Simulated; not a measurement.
# Simulated STM of Cr monolayer on Be(0001), started ferromagnetic, part 2 of 2

What would an STM show on Cr monolayer on Be(0001), started ferromagnetic at several biases?

Plane-wave DFT, PBE, built-in PAW (the session's first sound run).

So far. Step 2 (Relaxation): The work function of the upper face is 5.70 eV.

**3. Images and spectra (continued)**

Band density in the ca plane at fractional y = 0.000, with atoms of Be and Cr within 0.2 Å of it.

Values in Å⁻³, 7 rows by 16 columns, each cell a mean:
```
0.0 0.0 0.0 0.1 0.0 0.0 0.0 0.0 0.3 0.7 0.1 0.0 0.0 0.0 0.0 0.0
0.0 0.1 0.0 0.0 0.0 0.0 0.0 0.0 0.1 0.1 0.1 0.0 0.0 0.0 0.0 0.0
0.0 0.1 0.0 0.0 0.0 0.0 0.0 0.0 0.2 0.5 0.1 0.0 0.0 0.0 0.0 0.0
0.0 0.0 0.0 0.1 0.0 0.0 0.0 0.0 0.5 1.3 0.1 0.0 0.0 0.0 0.0 0.0
0.0 0.1 0.0 0.0 0.0 0.0 0.0 0.0 0.1 0.3 0.1 0.0 0.0 0.0 0.0 0.0
0.0 0.1 0.0 0.0 0.0 0.0 0.0 0.0 0.1 0.2 0.1 0.0 0.0 0.0 0.0 0.0
0.0 0.0 0.0 0.1 0.0 0.0 0.0 0.0 0.4 1.1 0.1 0.0 0.0 0.0 0.0 0.0
```
Columns run along c (16.0 Å, from fractional 0.29 to 0.95 of the cell), rows up along a (4.6 Å). Atoms in or near the plane, at fractional coordinates: Be at (0.35, 0.00), Be at (0.35, 0.50), Be at (0.50, 0.00), Be at (0.50, 0.50), Cr at (0.66, 0.00), Cr at (0.66, 0.50).

By hand: a state at energy E under a flat barrier decays with κ = 0.512 √(barrier in eV) Å⁻¹. For the window at +0.05 V the mean barrier is 5.69 − (+0.03) = 5.66 eV, so κ = 1.22 Å⁻¹ for states at the zone centre; the fit gives 1.51 Å⁻¹. It is larger, as for states with momentum along the surface, which decay faster.

Over the biases and setpoints the corrugation runs from 0.0012 to 0.17 Å.

**4. Varying the input**

A run with a changed input: it repeats the earlier run that gave the images with kpoints.mp_grid.grid from [18, 30, 1] to [4, 8, 1]; its output block differs too.

Input file input.yaml:

```yaml
crystal:
  lattice:
    - [4.58, 0.0, 0.0]
    - [1.145, 1.9831981747, 0.0]
    - [0.0, 0.0, 24.17686]
  atoms:
    - { symbol: Be, position: [0.0, 0.0, 0.3515758457] }
    - { symbol: Be, position: [0.5, 0.0, 0.3515758457] }
    - { symbol: Be, position: [0.33333333, 0.66666667, 0.4257879228] }
    - { symbol: Be, position: [0.83333333, 0.66666667, 0.4257879228] }
    - { symbol: Be, position: [2.02e-08, -2.02e-08, 0.5006256388] }
    - { symbol: Be, position: [0.5000000202, -2.02e-08, 0.5006256388] }
    - { symbol: Be, position: [0.3333333791, 0.6666666209, 0.5761214855] }
    - { symbol: Be, position: [0.8333333791, 0.6666666209, 0.5761214855] }
    - { symbol: Cr, position: [7.14e-08, -7.14e-08, 0.6592025667], spin: 3.0 }
    - { symbol: Cr, position: [0.5000000714, -7.14e-08, 0.6592025667], spin: 3.0 }
magnetization:
  spin_polarized: true
kpoints:
  mp_grid: { grid: [4, 8, 1] }
hamiltonian:
  xc: pbe
scf:
  occupations: { method: fermi_dirac, width: 0.05 }
  convergence: { dr2_threshold: 1.0e-09 }
  n_extra_bands: 22
efield:
  axis: 3
  dipole_correction: true
  ramp_position: 0.97
  ramp_width: 0.06
output:
  band_densities: [{ e_range: [-0.4, 0] }, { e_range: [0, 0.4] }]
  write_potential: true
  write_density: true
  volumetric_format: npy
```

Command:

```
$ dft run input.yaml --threads 2 --pin off --max-ram 3072MiB --backend cpu --events-out ev --progress --plain --runs-dir out
```

It took 39 s on 2 threads of Arm Neoverse N1, shared host; peak memory 0.59 GiB; 76 s of CPU time.

| quantity | this run | earlier run | difference |
| --- | --- | --- | --- |
| work function, upper face (eV) | 5.770 | 5.689 | 0.081 |
| work function, lower face (eV) | 5.389 | 5.273 | 0.12 |
| dipole along the normal (e·Å) | -0.01915 | -0.02088 | 0.0017 |
| decay constant at -0.4 V (Å⁻¹) | 1.465 | 1.493 | -0.028 |
| corrugation at -0.4 V, setpoint from 3 Å (Å) | 0.04958 | 0.03731 | 0.012 |
| corrugation at -0.4 V, setpoint from 3 Å, polarised tip (Å) | 0.04958 | 0.03731 | 0.012 |
| decay constant at +0.4 V (Å⁻¹) | 1.796 | 1.494 | 0.30 |
| corrugation at +0.4 V, setpoint from 3 Å (Å) | 0.1454 | 0.04752 | 0.098 |

What moves beyond 0.01 in its unit (for the dipole 0.5 % and 5e-5 e·Å, for corrugations under 0.1 Å a tenth of their size): decay constant at +0.4 V (+0.302 Å⁻¹), corrugation at +0.4 V, setpoint from 3 Å (+0.0979 Å), dipole along the normal (+0.00173 e·Å), work function, lower face (+0.116 eV) and work function, upper face (+0.0813 eV), among others.

The change shows in the results, which are not taken further.

**5. The same run with other settings: efield.amplitude = -0.1**

Another changed input: it repeats the earlier run that gave the images with efield.amplitude to -0.1; its output block differs too.

Edit input.yaml of step 4 so:

```diff
@@ -19,3 +19,3 @@
 kpoints:
-  mp_grid: { grid: [4, 8, 1] }
+  mp_grid: { grid: [18, 30, 1] }
 hamiltonian:
@@ -31,2 +31,3 @@
   ramp_width: 0.06
+  amplitude: -0.1
 output:
```

Elapsed: 13 min, on 2 threads; peak memory 2.5 GiB.

Numbers from this step:

```
energy at zero smearing  : -7493.8672 eV
dipole along the normal  : -0.07401 e·Å
decay constant at -0.4 V : 1.468 Å⁻¹
decay constant at +0.4 V : 1.468 Å⁻¹
```

Tip height over the top atom over a1 and a2. Constant current at the density 2.558e-05 e/Å^3, sample bias -0.4 V.

Ten even steps from '_' (2.978 Å) to '@' (3.017 Å):
```
____::==++++--..____::==++++--..
....::==++++==::....::==++++==::
::::--==++++++==::::--==++++++==
==--====++****++==--====++****++
++++++++++******++++++++++******
####**********######**********##
##%%%%##******####%%%%##******##
%%@@@@%%##****##%%@@@@%%##****##
##@@@@@@##**++**##@@@@@@##**++**
##%%@@@@%%**++++##%%@@@@%%**++++
++##@@@@%%**====++##@@@@%%**====
==**%%@@%%++----==**%%@@%%++----
::==##%%##++--..::==##%%##++--..
..--++####++::....--++####++::..
__..==****++::____..==****++::__
__..--++**++--..__..--++**++--..
```
Columns: a1 from 0 to 0.938; rows upwards: a2 from 0 to 0.938.

Tip height over the top atom over a1 and a2. Constant current at the density 2.558e-05 e/Å^3, sample bias -0.4 V, tip polarisation 0.4 along the up spin.

Ten even steps from '_' (2.978 Å) to '@' (3.017 Å):
```
____::==++++--..____::==++++--..
....::==++++==::....::==++++==::
::::--==++++++==::::--==++++++==
==--====++****++==--====++****++
++++++++++******++++++++++******
####**********######**********##
##%%%%##******####%%%%##******##
%%@@@@%%##****##%%@@@@%%##****##
##@@@@@@##**++**##@@@@@@##**++**
##%%@@@@%%**++++##%%@@@@%%**++++
++##@@@@%%**====++##@@@@%%**====
==**%%@@%%++----==**%%@@%%++----
::==##%%##++--..::==##%%##++--..
..--++####++::....--++####++::..
__..==****++::____..==****++::__
__..--++**++--..__..--++**++--..
```
Columns: a1 from 0 to 0.938; rows upwards: a2 from 0 to 0.938.

Tip height over the top atom over a1 and a2. Constant current at the density 2.746e-05 e/Å^3, sample bias +0.4 V.

Ten even steps from '0' (2.973 Å) to '9' (3.019 Å):
```
0136875201368752
1136886311368863
2136898521368985
3236898632368986
5346899753468997
6556899865568998
7656799876567998
7666788876667888
7766677777666777
6666666666666666
5666654556666545
4566653345666533
2467653124676531
1357652113576521
0257753002577530
0146864101468641
```
Columns: a1 from 0 to 0.938; rows upwards: a2 from 0 to 0.938.

Tip height over the top atom over a1 and a2. Constant current at the density 2.746e-05 e/Å^3, sample bias +0.4 V, tip polarisation 0.4 along the up spin.

Ten even steps from '0' (2.973 Å) to '9' (3.019 Å):
```
0136875201368752
1136886311368863
2136898521368985
3236898632368986
5346899753468997
6556899865568998
7656799876567998
7666788876667888
7766677777666777
6666666666666666
5666654556666545
4566653345666533
2467653124676531
1357652113576521
0257753002577530
0146864101468641
```
Columns: a1 from 0 to 0.938; rows upwards: a2 from 0 to 0.938.

| quantity | this run | earlier run | difference |
| --- | --- | --- | --- |
| dipole along the normal (e·Å) | -0.07401 | -0.02088 | -0.053 |
| decay constant at -0.4 V (Å⁻¹) | 1.468 | 1.493 | -0.025 |
| corrugation at -0.4 V, setpoint from 3 Å (Å) | 0.03846 | 0.03731 | 0.0011 |
| corrugation at -0.4 V, setpoint from 3 Å, polarised tip (Å) | 0.03846 | 0.03731 | 0.0011 |
| decay constant at +0.4 V (Å⁻¹) | 1.468 | 1.494 | -0.026 |
| corrugation at +0.4 V, setpoint from 3 Å (Å) | 0.04647 | 0.04752 | -0.0011 |

The applied field differs between the two, so the dipoles differ in any case.

Besides the dipole, what moves beyond 0.01 in its unit (for the dipole 0.5 % and 5e-5 e·Å, for corrugations under 0.1 Å a tenth of their size): decay constant at +0.4 V (-0.0264 Å⁻¹) and decay constant at -0.4 V (-0.0254 Å⁻¹).

**6. What came out**

| Item | Value |
| --- | --- |
| work function | 5.69 eV |
| filled states, sample bias -0.05 V, setpoint the mean density at 3 Å | corrugation 0.17 Å, highest 1.1 Å off the nearest upper atom (Cr) |
| filled states, sample bias -0.05 V, setpoint the mean density at 5 Å | corrugation 0.032 Å, highest 1.1 Å off the nearest upper atom (Cr) |
| filled states, sample bias -0.4 V, setpoint the mean density at 3 Å | corrugation 0.037 Å, highest 1.2 Å off the nearest upper atom (Cr) |
| filled states, sample bias -0.4 V, setpoint the mean density at 5 Å | corrugation 0.0046 Å, too flat to name a site |
| filled states, sample bias -1.2 V, setpoint the mean density at 3 Å | corrugation 0.0019 Å, too flat to name a site |
| filled states, sample bias -1.2 V, setpoint the mean density at 5 Å | corrugation 0.0012 Å, too flat to name a site |
| empty states, sample bias +0.05 V, setpoint the mean density at 3 Å | corrugation 0.082 Å, highest 1.1 Å off the nearest upper atom (Cr) |
| empty states, sample bias +0.05 V, setpoint the mean density at 5 Å | corrugation 0.0095 Å, too flat to name a site |
| empty states, sample bias +0.4 V, setpoint the mean density at 3 Å | corrugation 0.048 Å, highest over Be |
| empty states, sample bias +0.4 V, setpoint the mean density at 5 Å | corrugation 0.0063 Å, too flat to name a site |
| empty states, sample bias +1.2 V, setpoint the mean density at 3 Å | corrugation 0.080 Å, highest over Cr |
| empty states, sample bias +1.2 V, setpoint the mean density at 5 Å | corrugation 0.018 Å, highest over Cr |

**Reading.** The bright spots lie over a site between the upper atoms in the filled states and over a site between the upper atoms or, by bias and height, over Be or, by bias and height, over Cr in the empty states, with corrugations from 0.0012 to 0.17 Å. Between 3 and 5 Å the density falls as exp(−2κz) with κ from 1.32 to 1.65 Å⁻¹, so the current drops by a factor of 14 to 27 per ångström. Windows of 0.1 eV or less hold few states of the mesh, so their images are sensitive to sampling. The Tersoff-Hamann model takes an s-wave tip and leaves out forces between tip and sample. The in-plane cell was held at the value typed in, not relaxed. The magnetic order is the one reached from the typed start; other orders were not compared.

[Logs are printed without paths, hosts, clocks, repeated set-up lines and the standing remarks that a program may print on its own settings, such as how far it seeks lower states.]

[Hosts, paths, dates, database ids (printed as entryN), source tags and the programs' standing remarks are cut or masked in the printed files.]
